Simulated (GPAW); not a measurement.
# Calculated records

## zinc-blende (ZnS)₁₋ₓ(ZnSe)ₓ at x = 0.75: the Zn K absorption edge

The cell holds 16 atoms: 8 Zn, 6 Se and 2 S. Its edges and angles: a = 7.925 Å, b = 7.925 Å, c = 7.925 Å, α = 60.0°, β = 60.0°, γ = 60.0°. 16-atom zinc-blende cell, 6 of 8 S sites taken by Se at random, lattice constants typed for the ends and interpolated (Vegard), atoms relaxed.

| Quantity | Value |
| --- | --- |
| method | X-ray absorption from dipole matrix elements to empty bands, plane-wave PAW PBE (and 2 further levels or steps) |
| program | GPAW 26.7.0 |
| settings of one run | absorber element Zn, edge K, core hole XCH, cutoff 400 eV, 3×3×3 k-mesh, smearing width 0.04 eV, charge keyword -1 e, hole distance 7.925 Å, k mesh spectrum 4×4×4, empty bands 180, core width tabulated 1.67 eV |
| cost | 6 runs, 29 min in all on 4 MPI ranks of Arm Neoverse V1, shared host (the runs of this entry) |
| absorber and edge | Zn K, atom 3 of the ground-state input (counted from 1) |
| surroundings | 1 S at 2.36 Å and 3 Se at 2.45 Å (distorted tetrahedral) |
| highest intensity below 24 eV | 5.0 eV above the zero, height 2.05 |
| photon energy of the zero, with the added terms | 9661.6 eV (raw 9692.6 eV; uncertain by a few eV) |

The Zn K edge of atom 3, with 1 S at 2.36 Å and 3 Se at 2.45 Å (distorted tetrahedral), has its highest intensity of the first 24 eV at 5.0 eV above the zero, near 9667 eV in photon energy (uncertain by a few eV), 2.1 times the mean level of the first 20 eV (Gaussian full width 1.67 eV up to 4 eV, rising linearly to 3.5 eV at 25 eV). The script folds with a Gaussian, whereas the core hole's own line is a Lorentzian, so the onset is too steep and the first peak too high.

[Hosts, paths, dates, database ids (printed as entryN), source tags and the programs' standing remarks are cut or masked in the printed files.]

[Lists of maxima count a maximum above −3 eV only where it reaches 4 % of the highest in the window and stands out from its surroundings by 2 % of it (1.5 % where it reaches 55 %); shoulders and weaker maxima are passed over, and of the rest the first, up to two pre-edge ones and the few strongest are named.]
